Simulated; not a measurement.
System: WSe2 (2H monolayer).

The cell holds 3 atoms: 1 W and 2 Se. Its edges and angles: a = 3.285 Å, b = 3.285 Å, c = 29.900 Å, α = 90.0°, β = 90.0°, γ = 120.0°. Vacuum lies along c.

```
W Se
1.0
     3.28502    0.00000    0.00000
    -1.64251    2.84491    0.00000
     0.00000    0.00000   29.90000
W Se
1 2
Direct
  0.33333 0.66667 0.50000
  0.66667 0.33333 0.55635
  0.66667 0.33333 0.44365
```

The structure was relaxed with PBE-D3(BJ). At the settings of the band run the largest force is still 0.12 eV/Å. The runs that relaxed it are not among those shown. Spin-orbit coupling is left out unless a run names it.

Gaps computed with an electronic-structure code without a self-energy: PBE 1.65 eV.

Q: Estimate the G0W0@PBE gap with 6×6×1 mesh, 454 empty bands, screening to 80 eV, PAW set soft_1 files.

About 2.29 eV: on its mesh the run moves the gap from 1.65 eV by +0.64 eV. Bands and cutoff are finite, so the gap is not at the basis limit. The miss can reach some tenths of an eV and take either sign; the mesh is an error of its own. The mesh in the plane is coarse for a sheet; gap and any exciton binding can still move on denser ones. The many-body steps are scalar-relativistic: spin-orbit coupling is not in them.

Wall times of the underlying runs (PBE, WSe2, 3 atoms, k-mesh 6×6×1, cutoff 420 eV), all on 1 × NVIDIA H100 80GB HBM3 (shared by up to 6 runs) with 2 threads of AMD EPYC 7R13 (Zen 3), shared host:

| run | empty bands | screening cutoff | frequencies | wall time |
| --- | --- | --- | --- | --- |
| SCF and bands | – | – | – | 4.4 s |
| G0W0 | 454 | 80 eV | contour deformation | 14 s |

[Paths, hosts, dates, memory and timing lines, banners, echoed tables and standing remarks are left out of the program output.]

[Logs are printed without paths, hosts, clocks, repeated set-up lines and the standing remarks that a program may print on its own settings, such as how far it seeks lower states.]

[Runs of the session that timed out or met a known fault of the program may be left out.]

[Cells called generated may have been cut or substituted from an entry of the Crystallography Open Database or the Materials Project.]

[Hosts, paths, dates, database ids (printed as entryN), source tags and the programs' standing remarks are cut or masked in the printed files.]
